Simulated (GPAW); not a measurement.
# Near-edge structure at the Sc K edge of Sc3PbC (Pm-3m)

Aim: the near-edge shape at the Sc K edge of Sc3PbC (Pm-3m), and what the core hole does to it.

Calculated with GPAW 26.7.0; X-ray absorption from dipole matrix elements to empty bands, plane-wave PAW LDA, without spin-orbit coupling.

## Step 1: Set-up

It takes space group Pm-3m (No. 221, cubic). The conventional cell has a = 4.554 Å, b = 4.554 Å, c = 4.554 Å, α = 90.00°, β = 90.00°, γ = 90.00°. Nearest to Pb lie 12 Sc at 3.22 Å. Sc has 2 C at 2.28 Å and 4 Pb at 3.22 Å and 8 Sc at 3.22 Å nearest. C has 6 Sc at 2.28 Å nearest. Farther neighbours are not listed.

As a file:

```cif
data_structure
_symmetry_space_group_name_H-M 'Pm-3m'
_symmetry_Int_Tables_number 221
_cell_length_a 4.5541
_cell_length_b 4.5541
_cell_length_c 4.5541
_cell_angle_alpha 90.000
_cell_angle_beta 90.000
_cell_angle_gamma 90.000
_cell_volume 94.45
loop_
_atom_site_label
_atom_site_type_symbol
_atom_site_symmetry_multiplicity
_atom_site_Wyckoff_symbol
_atom_site_fract_x
_atom_site_fract_y
_atom_site_fract_z
_atom_site_occupancy
Pb1 Pb 1 a 0.00000 0.00000 0.00000 1
Sc1 Sc 3 c 0.50000 0.00000 0.50000 1
C1 C 1 b 0.50000 0.50000 0.50000 1
```

## Step 2: Ground state of the crystal

A plain self-consistent run shows whether there is a gap, which decides the set-up of the core-hole run.

scf.py reads:

```python
import numpy as np
from ase import Atoms
from ase.parallel import parprint, paropen
from gpaw import GPAW, PW, FermiDirac, Mixer, MixerDif, setup_paths
from gpaw.test import gen
setup_paths.insert(0, '.')
gen('Sc', name='nch1s', xcname='LDA', corehole=(1, 0, 0), write_xml=True)
from gpaw.mpi import world
world.barrier()

atoms = Atoms('PbSc3C',
    cell=[[4.55407219, 0, 0],
     [0, 4.55407219, 0],
     [0, 0, 4.55407219]],
    scaled_positions=[[0, 0, 0],
     [0.5, 0, 0.5],
     [0.5, 0.5, 0],
     [0, 0.5, 0.5],
     [0.5, 0.5, 0.5]],
    pbc=True)
atoms.calc = calc = GPAW(legacy_gpaw=True, mode=PW(430, force_complex_dtype=True), xc='LDA', setups={1: 'nch1s'},
    kpts={'size': (6, 6, 6), 'gamma': True}, occupations=FermiDirac(0.05),
    charge=0, mixer=Mixer(0.1, 5, 50), maxiter=150,
    convergence={'density': 0.0001, 'eigenstates': 1e-6}, txt='scf.txt')
energy = atoms.get_potential_energy() + calc.get_reference_energy()
ef = calc.get_fermi_level()
out = dict(energy=energy, fermi=ef, forces=atoms.get_forces().tolist())
parprint(f'all-electron energy {energy:.4f} eV, Fermi level {ef:.4f} eV')
ev = np.array([[calc.get_eigenvalues(k, s) for k in range(len(calc.get_ibz_k_points()))] for s in range(calc.get_number_of_spins())])
out['homo'], out['lumo'], out['counts'] = ev[ev < ef].max(), ev[ev > ef].min(), sorted(set((ev < ef).sum((0, 2)).tolist()))
out['filled'] = (ev[:, 0] < ef).sum(1).tolist()
import json
with paropen('out.json', 'w') as f:
    json.dump(out, f)
```

The run is started by

```console
$ OMP_NUM_THREADS=1 mpirun -n 4 gpaw python scf.py
```

Numbers of over 12 decimals in the logs are rounded to 6 here.

What it wrote:

```text
Input parameters:
  convergence: {density: 0.0001,
                eigenstates: 1e-06}
  kpts: {gamma: True,
         size: (6, 6, 6)}
  maxiter: 150
  mixer: {backend: pulay,
          beta: 0.1,
          method: separate,
          nmaxold: 5,
          weight: 50}
  mode: {ecut: 430.0,
         force_complex_dtype: True,
         name: pw}
  occupations: {fixmagmom: False,
                name: fermi-dirac,
                width: 0.05}
  setups: {1: nch1s}

Initialize ...

[... PAW data sets ...]

Reference energy: -630214.620806  # eV

Spin-paired calculation

[... convergence settings ...]
Symmetries present (total): 16
  [... symmetry matrices ...]

216 k-points: 6 x 6 x 6 Monkhorst-Pack grid + [1/12,1/12,1/12]
40 k-points in the irreducible part of the Brillouin zone
       k-points in crystal coordinates                weights
   0:     0.00000000    0.00000000    0.00000000          1/216
   1:     0.00000000    0.16666667    0.00000000          2/216
   2:     0.00000000    0.33333333    0.00000000          2/216
   3:     0.00000000    0.50000000    0.00000000          1/216
   4:     0.16666667    0.00000000    0.00000000          4/216
   5:     0.16666667    0.00000000    0.16666667          4/216
   6:     0.16666667    0.16666667    0.00000000          8/216
   7:     0.16666667    0.16666667    0.16666667          8/216
   8:     0.16666667    0.33333333    0.00000000          8/216
   9:     0.16666667    0.33333333    0.16666667          8/216
          ...
  39:     0.50000000    0.50000000    0.50000000          1/216

Wave functions: Plane wave expansion
  Cutoff energy: 430.000 eV
  Number of coefficients (min, max): 1896, 1936
  Pulay-stress correction: 0.000000 eV/Ang^3 (de/decut=0.000000)
  Using FFTW library
  Wavefunction extrapolation:
    Improved wavefunction reuse through dual PAW basis

Occupation numbers: Fermi-Dirac:
  width: 0.0500  # eV

Eigensolver
   Davidson(niter=2)

Densities:
  Coarse grid: 24*24*24 grid
  Fine grid: 48*48*48 grid
  Total Charge: 0.000000

Density mixing:
  Method: separate
  Backend: pulay
  Linear mixing parameter: 0.1
  old densities: 5
  Width of damping distribution: 1.1
  Damping of long wavelength oscillations: 50

[... Hamiltonian set-up ...]
Number of atoms: 5
Number of atomic orbitals: 52
Number of bands in calculation: 35
Number of valence electrons: 51
Bands to converge: occupied

... initialized

Initializing position-dependent things.

Density initialized from atomic densities
Creating initial wave functions:
  35 bands from LCAO basis set

Positions:
   0 Pb     0.000000    0.000000    0.000000    ( 0.0000,  0.0000,  0.0000)
   1 Sc     2.277036    0.000000    2.277036    ( 0.0000,  0.0000,  0.0000)
   2 Sc     2.277036    2.277036    0.000000    ( 0.0000,  0.0000,  0.0000)
   3 Sc     0.000000    2.277036    2.277036    ( 0.0000,  0.0000,  0.0000)
   4 C      2.277036    2.277036    2.277036    ( 0.0000,  0.0000,  0.0000)

Unit cell:
           periodic     x           y           z      points  spacing
  1. axis:    yes    4.554072    0.000000    0.000000    24     0.1898
  2. axis:    yes    0.000000    4.554072    0.000000    24     0.1898
  3. axis:    yes    0.000000    0.000000    4.554072    24     0.1898

  Lengths:   4.554072   4.554072   4.554072
  Angles:   90.000000  90.000000  90.000000

Effective grid spacing dv^(1/3) = 0.1898

iter:   1   -37.967570
iter:   2   -35.676508   -0.07  -1.19
iter:   3   -33.961460   +0.44  -1.28
iter:   4   -34.034469   -0.40  -1.65
iter:   5   -34.130381   -0.55  -1.62
iter:   6   -34.327506   -0.64  -1.58
iter:   7   -34.291075   -1.14  -2.00
iter:   8   -34.208299   -1.67  -2.07
iter:   9   -34.248565   -1.86  -2.15
iter:  10   -34.207224   -2.38  -2.10
iter:  11   -34.122008   -1.17  -2.13
iter:  12   -34.082388   -1.61  -2.23
iter:  13   -34.088658   -2.10  -2.55
iter:  14   -34.081413c  -2.13  -2.55
iter:  15   -34.086858c  -2.13  -2.64
iter:  16   -34.089089c  -2.49  -2.50
iter:  17   -34.084554c  -2.56  -2.54
iter:  18   -34.085558c  -2.86  -2.78
iter:  19   -34.085736c  -3.44  -2.81
iter:  20   -34.094788c  -2.57  -2.80
[...]
iter:  30   -34.083243c  -3.93  -3.71
iter:  31   -34.083160c  -4.46  -3.62
iter:  32   -34.083112c  -4.79  -3.81
iter:  33   -34.083116c  -5.38  -4.33c
iter:  34   -34.083119c  -6.00c -4.47c

Converged after 34 iterations.

Dipole moment: (-0.000000, -0.000000, -0.000000) |e|*Ang

Energy contributions relative to reference atoms: (reference = -630214.620806)

Kinetic:         +7.972034
Potential:       -7.649914
External:        +0.000000
XC:             -35.023240
Entropy (-ST):   -0.024662
Local:           +0.630331
SIC:             +0.000000
--------------------------
Free energy:    -34.095450
Extrapolated:   -34.083119

Showing only first 2 kpts
 Kpt  Band  Eigenvalues  Occupancy
  0    23      6.85802    2.00000
  0    24      7.34156    1.99993
  0    25      7.34156    1.99993
  0    26      7.34156    1.99993

  1    23      6.96923    2.00000
  1    24      6.96923    2.00000
  1    25      7.05679    2.00000
  1    26      7.40752    1.99974

Fermi level: 7.85521

No gap
No difference between direct/indirect transitions

Forces in eV/Ang:
  0 Pb    0.00000    0.00000    0.00000
  1 Sc    0.00000    0.00000    0.00000
  2 Sc    0.00000    0.00000   -0.00000
  3 Sc   -0.00000    0.00000    0.00000
  4 C     0.00000    0.00000    0.00000
Scalar-relativistic atomic LDA calculation for Sc (Scandium, Z=21)
Core hole in 1s state (1s occupation: 2.0)
600 radial gridpoints.
|------------------------------------------------|
|------------------------------------------------|
[... the atom generator's iteration count ...]

Energy contributions:
-------------------------
Kinetic:     +767.457608
XC:           -37.092069
Potential:  -1492.606323
-------------------------
Total:       -762.240784

state      eigenvalue         ekin         rmax
-----------------------------------------------
1s^2.0 :  -161.115533   213.479235        0.048
2s^2.0 :   -17.378234    36.310250        0.284
2p^6.0 :   -14.259882    35.282801        0.232
3s^2.0 :    -2.010394     7.346128        0.926
3p^6.0 :    -1.233599     6.170333        0.967
3d^1.0 :    -0.125875     2.904225        1.096
4s^2.0 :    -0.157729     0.781674        3.069
4p^0.0 :    -0.055869     0.428549        4.035
-----------------------------------------------
(units: Bohr and Hartree)

Generating PAW setup
Kinetic energy of the core from tauc = 714.815722
Cutoffs:
rc(s)=2.320
rc(p)=2.420
rc(d)=2.260
rc(vbar)=2.260
rc(comp)=2.320
rc(nct)=2.420

Kinetic energy of the core states: 711.275779
Charge: 0.0
Core electrons: 10.0
Valence electrons: 11.0
Pseudo-core charge: 0.000003
Shape function alpha=1.858
Pseudo-electron charge 5.370589
state    eigenvalue         norm
--------------------------------
3s(2) :    -2.010394     0.485647
4s(2) :    -0.157729     0.974367
3p(6) :    -1.233599     0.308068
4p(0) :    -0.055869     0.980668
3d(1) :    -0.125875     0.602148
*d    :     0.874125
--------------------------------

Diagonalizing with gridspacing h=0.050

state   all-electron     PAW
-------------------------------
3s:      -2.010394    -2.010857
3p:      -1.233599    -1.234662
3d:      -0.125875    -0.126424
*f:                    0.063053
-------------------------------
all-electron energy -630248.7039 eV, Fermi level 7.8552 eV
```

Elapsed: 27 s, on 4 MPI ranks of Intel Xeon Platinum 8488C (Sapphire Rapids), shared host; peak memory 0.22 GiB.

The mesh shows no gap, so the system is treated as a metal and the core electron is put at the Fermi level (neutral cell).

## Step 3: Spectrum without a core hole, Sc atom 2

This cheap baseline ignores the attraction of the hole: it shows the absorber's empty states as they are in the ground state. The data set with a hole of occupation 0 only carries the core orbital.

The absorber has 2 C at 2.28 Å (linear, site symmetry 4/mmm).

xas.py reads:

```python
import numpy as np
from ase import Atoms
from ase.parallel import parprint, paropen
from gpaw import GPAW, PW, FermiDirac, Mixer, MixerDif, setup_paths
from gpaw.test import gen
setup_paths.insert(0, '.')
gen('Sc', name='nch1s', xcname='LDA', corehole=(1, 0, 0), write_xml=True)
from gpaw.mpi import world
world.barrier()

atoms = Atoms('PbSc3C',
    cell=[[4.55407219, 0, 0],
     [0, 4.55407219, 0],
     [0, 0, 4.55407219]],
    scaled_positions=[[0, 0, 0],
     [0.5, 0, 0.5],
     [0.5, 0.5, 0],
     [0, 0.5, 0.5],
     [0.5, 0.5, 0.5]],
    pbc=True)
atoms.calc = calc = GPAW(legacy_gpaw=True, mode=PW(430, force_complex_dtype=True), xc='LDA', setups={1: 'nch1s'},
    kpts={'size': (8, 8, 8), 'gamma': True}, occupations=FermiDirac(0.1),
    charge=0, mixer=Mixer(0.1, 5, 50), maxiter=150,
    convergence={'density': 0.0001, 'eigenstates': 1e-6}, txt='scf.txt')
energy = atoms.get_potential_energy() + calc.get_reference_energy()
ef = calc.get_fermi_level()
out = dict(energy=energy, fermi=ef, forces=atoms.get_forces().tolist())
parprint(f'all-electron energy {energy:.4f} eV, Fermi level {ef:.4f} eV')
ev = np.array([[calc.get_eigenvalues(k, s) for k in range(len(calc.get_ibz_k_points()))] for s in range(calc.get_number_of_spins())])
out['homo'], out['lumo'], out['counts'] = ev[ev < ef].max(), ev[ev > ef].min(), sorted(set((ev < ef).sum((0, 2)).tolist()))
out['filled'] = (ev[:, 0] < ef).sum(1).tolist()

from ase.units import Ha
from gpaw.xas import dipole_matrix_elements
nb = int(calc.get_number_of_electrons() / 2) + 74
top, nb = nb, nb + 8 + nb // 12
nscf = calc.fixed_density(kpts={'size': (5, 5, 5), 'gamma': True}, nbands=nb,
    convergence={'bands': top, 'eigenstates': 5e-3}, maxiter=60, txt='nscf.txt')
cell = atoms.cell.array
ops = [cell.T @ U.T @ np.linalg.inv(cell.T) for U in nscf.wfs.kd.symmetry.op_scc]
E = np.arange(-25, 34, 0.1)
fwhm = np.interp(E, [4, 25], [0.9, 3.5])
Y, X, zero, highest = 0, 0, 1e9, 1e9
for spin in range(nscf.get_number_of_spins()):
    wfs = nscf.wfs
    mine = wfs.bd.get_slice()  # this rank's bands
    A = dipole_matrix_elements(wfs.setups[1])
    eps = np.zeros((wfs.kd.nibzkpts, nb))
    d = np.zeros((3, A.shape[1], wfs.kd.nibzkpts, nb), complex)
    for kpt in wfs.kpt_u:
        if kpt.s == spin and 1 in kpt.P_ani:
            eps[kpt.k, mine] = kpt.eps_n * Ha
            d[:, :, kpt.k, mine] = (kpt.weight * wfs.nspins / 2) ** 0.5 * np.inner(A, kpt.P_ani[1])
    world.sum(eps)
    world.sum(d)
    T = np.einsum('amkn,bmkn->abkn', d, d.conj()).real
    T = sum(np.einsum('ai,ijkn,bj->abkn', R, T, R) for R in ops) / len(ops)
    empty = eps > ef
    zero, highest = min(zero, eps[empty].min()), min(highest, eps[:, top - 1].min())
    lines = [(eps, T, empty)] if spin == 0 else lines + [(eps, T, empty)]
for eps, T, empty in lines:
    f = np.einsum('aakn->akn', T).reshape(3, -1)
    x = eps.ravel() - zero
    w = np.interp(x, E, fwhm) / 2.35482
    g = np.exp(-0.5 * ((E[:, None] - x) / w) ** 2) / (w * (2 * np.pi) ** 0.5)
    Y = Y + (f * empty.ravel()) @ g.T
    X = X + (f * ~empty.ravel()) @ g.T
out.update(E=E.round(2).tolist(), xas=Y.tolist(), xes=X.tolist(), zero=zero, valid=highest - zero, nk=len(eps), nb=nb)
for i in range(0, len(E), 10):
    parprint(f'{E[i]:7.2f}', *(f'{v:10.3e}' for v in Y[:, i]))
import json
with paropen('out.json', 'w') as f:
    json.dump(out, f)
```

The run is started by

```console
$ OMP_NUM_THREADS=1 mpirun -n 4 gpaw python xas.py
```

What it wrote:

```text
Input parameters:
  convergence: {density: 0.0001,
                eigenstates: 1e-06}
  kpts: {gamma: True,
         size: (8, 8, 8)}
  maxiter: 150
  mixer: {backend: pulay,
          beta: 0.1,
          method: separate,
          nmaxold: 5,
          weight: 50}
  mode: {ecut: 430.0,
         force_complex_dtype: True,
         name: pw}
  occupations: {fixmagmom: False,
                name: fermi-dirac,
[...]
*d    :     0.874125
--------------------------------

Diagonalizing with gridspacing h=0.050

state   all-electron     PAW
-------------------------------
3s:      -2.010394    -2.010857
3p:      -1.233599    -1.234662
3d:      -0.125875    -0.126424
*f:                    0.063053
-------------------------------
all-electron energy -630248.7104 eV, Fermi level 7.8438 eV
[...]
32.00  1.207e-06  1.041e-06  1.207e-06
  33.00  1.077e-06  1.103e-06  1.077e-06
[key lines of the parts left out:]
Converged after 39 iterations.
Dipole moment: (-0.000000, -0.000000, -0.000000) |e|*Ang
Free energy:    -34.131491
Fermi level: 7.84383
```

Run time: 69 s. Hardware: 4 MPI ranks; peak memory 0.3 GiB; 4.6 min of CPU time.

The Sc K spectrum, Sc atom 2, no core hole (energy from the lowest empty level; intensity scaled to a mean of 1 over the first 20 eV):

```csv
E (eV),intensity
-2.0,0.00
-1.4,0.00
-0.8,0.01
-0.2,0.09
0.4,0.30
1.0,0.58
1.6,0.45
2.2,0.46
2.8,0.45
3.4,0.29
4.0,0.40
4.6,0.45
5.2,0.35
5.8,0.44
6.4,0.74
7.0,1.26
7.6,1.37
8.2,1.25
8.8,1.14
9.4,1.23
10.0,1.49
10.6,1.55
11.2,1.33
11.8,1.08
12.4,1.06
13.0,1.26
13.6,1.44
14.2,1.48
14.8,1.40
15.4,1.32
16.0,1.29
16.6,1.27
17.2,1.24
17.8,1.19
18.4,1.14
19.0,1.15
19.6,1.19
20.2,1.26
20.8,1.31
21.4,1.32
22.0,1.31
22.6,1.30
23.2,1.29
23.8,1.32
24.4,1.38
25.0,1.47
25.6,1.58
26.2,1.70
26.8,1.82
27.4,1.92
28.0,2.01
28.6,2.07
29.2,2.08
29.8,2.04
30.4,1.97
31.0,1.87
31.6,1.79
```

Main maxima below 30 eV (height): 1.1 eV (0.59), 2.5 eV (0.50), 7.4 eV (1.38), 10.4 eV (1.57), 14.0 eV (1.48), 21.4 eV (1.32) and 29.1 eV (2.08). A K edge sees empty p states, which here mix into the lowest empty bands, so that weight starts at the zero.

The same matrix elements for filled bands give the Sc K emission of Sc atom 2 (ground-state approximation; energy from the lowest empty level, largest value 1):

```csv
E (eV),emission
-24.00,0.00
-23.25,0.00
-22.50,0.00
-21.75,0.00
-21.00,0.00
-20.25,0.00
-19.50,0.00
-18.75,0.00
-18.00,0.00
-17.25,0.01
-16.50,0.02
-15.75,0.00
-15.00,0.00
-14.25,0.00
-13.50,0.00
-12.75,0.00
-12.00,0.00
-11.25,0.00
-10.50,0.05
-9.75,0.24
-9.00,0.35
-8.25,0.07
-7.50,0.00
-6.75,0.00
-6.00,0.00
-5.25,0.00
-4.50,0.12
-3.75,0.28
-3.00,0.41
-2.25,0.95
-1.50,0.49
-0.75,0.05
0.00,0.02
0.75,0.00
1.50,0.00
2.25,0.00
3.00,0.00
```

Emission maxima: -9.2 eV (0.36) and -2.0 eV (1.00).

## Step 4: Reference energy of the supercell

The photon energy needs a difference of total energies, so the cell and mesh of the coming hole run are first run without a hole.

scf.py, as its differences from that of step 2:

```diff
@@ -10,14 +10,19 @@
 
-atoms = Atoms('PbSc3C',
-    cell=[[4.55407219, 0, 0],
-     [0, 4.55407219, 0],
-     [0, 0, 4.55407219]],
+atoms = Atoms('Pb2Sc6C2',
+    cell=[[4.55407219, 0, 4.55407219],
+     [0, 4.55407219, 4.55407219],
+     [-4.55407219, 0, 4.55407219]],
     scaled_positions=[[0, 0, 0],
      [0.5, 0, 0.5],
+     [0.5, 0, 0],
+     [0, 0, 0.5],
+     [0, 0.5, 0.5],
      [0.5, 0.5, 0],
-     [0, 0.5, 0.5],
-     [0.5, 0.5, 0.5]],
+     [0, 0.5, 0],
+     [0.5, 0.5, 0.5],
+     [0.25, 0.5, 0.75],
+     [0.75, 0.5, 0.25]],
     pbc=True)
-atoms.calc = calc = GPAW(legacy_gpaw=True, mode=PW(430, force_complex_dtype=True), xc='LDA', setups={1: 'nch1s'},
-    kpts={'size': (6, 6, 6), 'gamma': True}, occupations=FermiDirac(0.05),
+atoms.calc = calc = GPAW(legacy_gpaw=True, mode=PW(430, force_complex_dtype=True), xc='LDA', setups={2: 'nch1s'},
+    kpts={'size': (5, 5, 5), 'gamma': True}, occupations=FermiDirac(0.1),
     charge=0, mixer=Mixer(0.1, 5, 50), maxiter=150,
```

The run is started by

```console
$ OMP_NUM_THREADS=1 mpirun -n 4 gpaw python scf.py
```

What it wrote:

```text
Input parameters:
  convergence: {density: 0.0001,
                eigenstates: 1e-06}
  kpts: {gamma: True,
         size: (5, 5, 5)}
  maxiter: 150
  mixer: {backend: pulay,
          beta: 0.1,
          method: separate,
          nmaxold: 5,
          weight: 50}
  mode: {ecut: 430.0,
         force_complex_dtype: True,
         name: pw}
  occupations: {fixmagmom: False,
                name: fermi-dirac,
[...]
4s(2) :    -0.157729     0.974367
3p(6) :    -1.233599     0.308068
4p(0) :    -0.055869     0.980668
3d(1) :    -0.125875     0.602148
*d    :     0.874125
--------------------------------

Diagonalizing with gridspacing h=0.050

state   all-electron     PAW
-------------------------------
3s:      -2.010394    -2.010857
3p:      -1.233599    -1.234662
3d:      -0.125875    -0.126424
*f:                    0.063053
-------------------------------
all-electron energy -1260497.4263 eV, Fermi level 7.8404 eV
[key lines of the parts left out:]
Converged after 36 iterations.
Dipole moment: (0.000000, -0.000000, 0.000000) |e|*Ang
Free energy:    -68.265468
Fermi level: 7.84040
```

The job ended after 71 s (4 MPI ranks; peak memory 0.3 GiB; 4.7 min of CPU time).

Reference energy: -1260497.426 eV with the cores included.

(Part 1 of 3 ends here.)

[Banner, clock and machine lines of the logs are left out without a mark of their own.]

[Logs are printed without paths, hosts, clocks, repeated set-up lines and the standing remarks that a program may print on its own settings, such as how far it seeks lower states.]

[Hosts, paths, dates, database ids (printed as entryN), source tags and the programs' standing remarks are cut or masked in the printed files.]

[Lists of maxima count a maximum above −3 eV only where it reaches 4 % of the highest in the window and stands out from its surroundings by 2 % of it (1.5 % where it reaches 55 %); shoulders and weaker maxima are passed over, and of the rest the first, up to two pre-edge ones and the few strongest are named.]
